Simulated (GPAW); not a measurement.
Entries from a set of simulations; values are calculated unless marked as measured.

## C K-edge XANES of zinc-blende (SiC)₁₋ₓ(GeC)ₓ at x = 0

The structure is cubic, space group F-43m (No. 216). The conventional cell has a = 4.360 Å, b = 4.360 Å, c = 4.360 Å, α = 90.00°, β = 90.00°, γ = 90.00°. Nearest to Si lie 4 C at 1.89 Å. Nearest to C lie 4 Si at 1.89 Å. 16-atom zinc-blende cell, 0 of 8 Si sites taken by Ge at random, lattice constants typed for the ends and interpolated (Vegard). Farther neighbours are not listed.

| Property | Result |
| --- | --- |
| method | X-ray absorption from dipole matrix elements to empty bands, plane-wave PAW LDA (and 1 further level or step) |
| program | GPAW 26.7.0 |
| settings of one run | absorber element C, edge K, core hole XCH, cutoff 500 eV, 3×3×3 k-mesh, smearing width 0.04 eV, charge keyword -1 e, hole distance 6.166 Å, k mesh spectrum 5×5×5, empty bands 87, core width tabulated 0.0868 eV |
| cost | 5 runs, 1.9 min in all on 4 MPI ranks of Intel Xeon at 2.60GHz (Ice Lake), shared host (the runs of this entry) |
| notes | The mesh is coarse (0.25 Å⁻¹ between points), so small maxima may be mesh ripples. |
| absorber and edge | C K, atom 2 of the ground-state input (counted from 1) |
| surroundings | 4 Si at 1.89 Å (tetrahedral) |
| highest intensity below 16 eV | 8.2 eV above the zero, height 2.27 |
| photon energy of the zero, with the added terms | 280.1 eV (raw 286.8 eV; LDA puts this hole about 3 eV below PBE, itself good to a few eV) |

The C K edge of atom 2, with 4 Si at 1.89 Å (tetrahedral), has its highest intensity of the first 16 eV at 8.2 eV above the zero, near 288 eV in photon energy (LDA puts this hole about 3 eV below PBE, itself good to a few eV), 2.3 times the mean level of the first 20 eV (Gaussian full width 0.9 eV up to 4 eV, rising linearly to 3.5 eV at 25 eV). The holes are only 6.2 Å apart, so the shape is probably not converged with cell size; no larger cell was run here.

[Hosts, paths, dates, database ids (printed as entryN), source tags and the programs' standing remarks are cut or masked in the printed files.]

[Lists of maxima count a maximum above −3 eV only where it reaches 4 % of the highest in the window and stands out from its surroundings by 2 % of it (1.5 % where it reaches 55 %); shoulders and weaker maxima are passed over, and of the rest the first, up to two pre-edge ones and the few strongest are named.]
